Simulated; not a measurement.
## Generalised stacking fault on (112) of a Nb-Li solid solution (54 atoms): a reference run and its variants

The cell holds 54 atoms: 30 Nb and 24 Li. Cell: a = 8.820 Å, b = 4.801 Å, c = 25.158 Å, α = 90.0°, β = 88.3°, γ = 90.0°. It derives from Nb and Li. Bcc Nb lattice (a = 3.3949 Å, the value set for the mixture), cell with z along [112], 3 x 1 x 3 periods; the third cell vector is tilted by 0.250 of 1/2<111> (its sense, twinning or antitwinning, isn't checked) and lengthened by 0.2 Å, so the cell holds one fault; displaced by a Gaussian of 0.01 Å; 24 of 54 Nb sites given to Li at random (lattice constant by Vegard's rule between Nb and Li).

Geometry: as built.

Reference run: Kohn-Sham DFT, PBE, PAW (set soft_2), plane waves, cutoff 420 eV, k-mesh 2×4×1, fermi-dirac smearing of 0.1 eV.

| Quantity | Value |
| --- | --- |
| r.m.s. force component | 0.5183 eV/Å |
| pressure | -10.33 GPa |
| spacing of highest filled and lowest empty level | 0.0074 eV |
| SCF cycles | 9 |
| time | 91 s on 4 threads of Arm Neoverse V2, shared host |

Variants, in no order:
A. functional r2SCAN (500 eV)
B. Γ point alone
C. support functions medium

Q: Order the variants from the smallest to the largest r.m.s. change of the forces.

C, A, B.

```csv
variant,"Δ force, r.m.s. (meV/Å)",share of r.m.s. force (%)
C. support functions medium,0.971,0.187
A. functional r2SCAN (500 eV),38.5,7.42
B. Γ point alone,567,109
```

The cell is under 6 Å thick along one periodic direction, so every atom has periodic images of itself close by, which move with it and show among its neighbours and in g(r).

[Logs are printed without paths, hosts, clocks, repeated set-up lines and the standing remarks that a program may print on its own settings, such as how far it seeks lower states.]

[Hosts, paths, dates, database ids (printed as entryN), source tags and the programs' standing remarks are cut or masked in the printed files.]
